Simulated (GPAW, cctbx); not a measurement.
# By hand: from a DFT structure factor to an extinction distance in ZrB2

ZrB2, P6/mmm (no. 191), a = 3.1718 Å, b = 3.1718 Å, c = 3.5303 Å, α = 90.00°, β = 90.00°, γ = 120.00°.

| atom | mult. | x | y | z |
| --- | --- | --- | --- | --- |
| Zr1 | 1 | 0 | 0 | 0 |
| B1 | 2 | 1/3 | 2/3 | 1/2 |

The structure was built from the AlB2 structure type, with a starting volume within about 10 % of a database entry's, and then relaxed; it need not be the stable form.

A DFT run (GPAW, PBE, 550 eV, 8×8×7 k-points (along the axes of the calculation cell), Fermi–Dirac width 0.1 eV) gives the static X-ray structure factor of 001 as 26.999 e for the conventional cell; superposed free atoms give 27.320 e. **Problem.** Find the Fourier component V of the crystal potential and the two-beam extinction distance at 300 kV in both cases.

## Step 1: Geometry

The cell volume is Ω = 30.76 Å³ and d(001) = 3.5303 Å, so g = 1/d = 0.2833 Å⁻¹.

## Step 2: The nuclei

Electrons feel nuclei as well as electrons, so the nuclear charges are summed with the same phases.

Phase sums Σ exp(2πi h·x), turned so that the total is real and positive: Zr +1.000, B -2.000. Then F_Z = 40 × (+1.000) + 5 × (-2.000) = 30.00 e. The electron term has the same sign for this reflection.

## Step 3: Mott–Bethe

Poisson's equation, term by term, gives V = (e/4πε₀)(F_Z − F)/(πΩg²), with e/4πε₀ = 14.3996 V Å.

The prefactor is 14.3996 × 3.5303²/(π × 30.76) = 1.85723 V per electron. Free atoms: (30.00 − 27.320) × 1.85723 = 4.977 V. Crystal: (30.00 − 26.999) × 1.85723 = 5.574 V. F changes by -1.17 % and V by +12.0 %: the same 0.32 e is measured against F_Z − F = 2.7 e in place of F = 27.3 e.

## Step 4: Extinction distance

In the two-beam case ξ = 1/(λU) with U = 2γm₀eV/h², that is ξ = 150.41 V Å²/(γλV).

At 300 kV, λ = 0.01969 Å and γ = 1.5871. Free atoms: ξ = 967 Å. Crystal: ξ = 864 Å. The thickness fringes go as sin²(πt/ξ), so the two patterns slip by a quarter of a period when t|1/ξ₁ − 1/ξ₀| = 1/4, at t ≈ 202 nm. Thermal motion, absorption and many-beam coupling, left out here, change a real pattern.

## Step 5: Answer

V(001) is 5.57 V against 4.98 V, and ξ is 864 against 967 Å. Limits: static atoms, two beams.

Run times and hardware (ZrB2), on shared hosts:

| program | run | level | atoms | k-mesh | cutoff | hardware | wall time |
| --- | --- | --- | --- | --- | --- | --- | --- |
| GPAW | relaxation | PBE | 3 | 7×7×5 | 670 eV | 4 MPI ranks of Arm Neoverse V2 | 10 s |
| GPAW | SCF and density | PBE | 3 | 8×8×7 | 550 eV | 4 MPI ranks of Arm Neoverse V2 | 6.3 s |
| cctbx | structure factors | – | – | – | – | 1 thread of Arm Neoverse V2 | 0.28 s |

Each time is that of one step. Some steps read the files of earlier runs, which need not all be listed here.
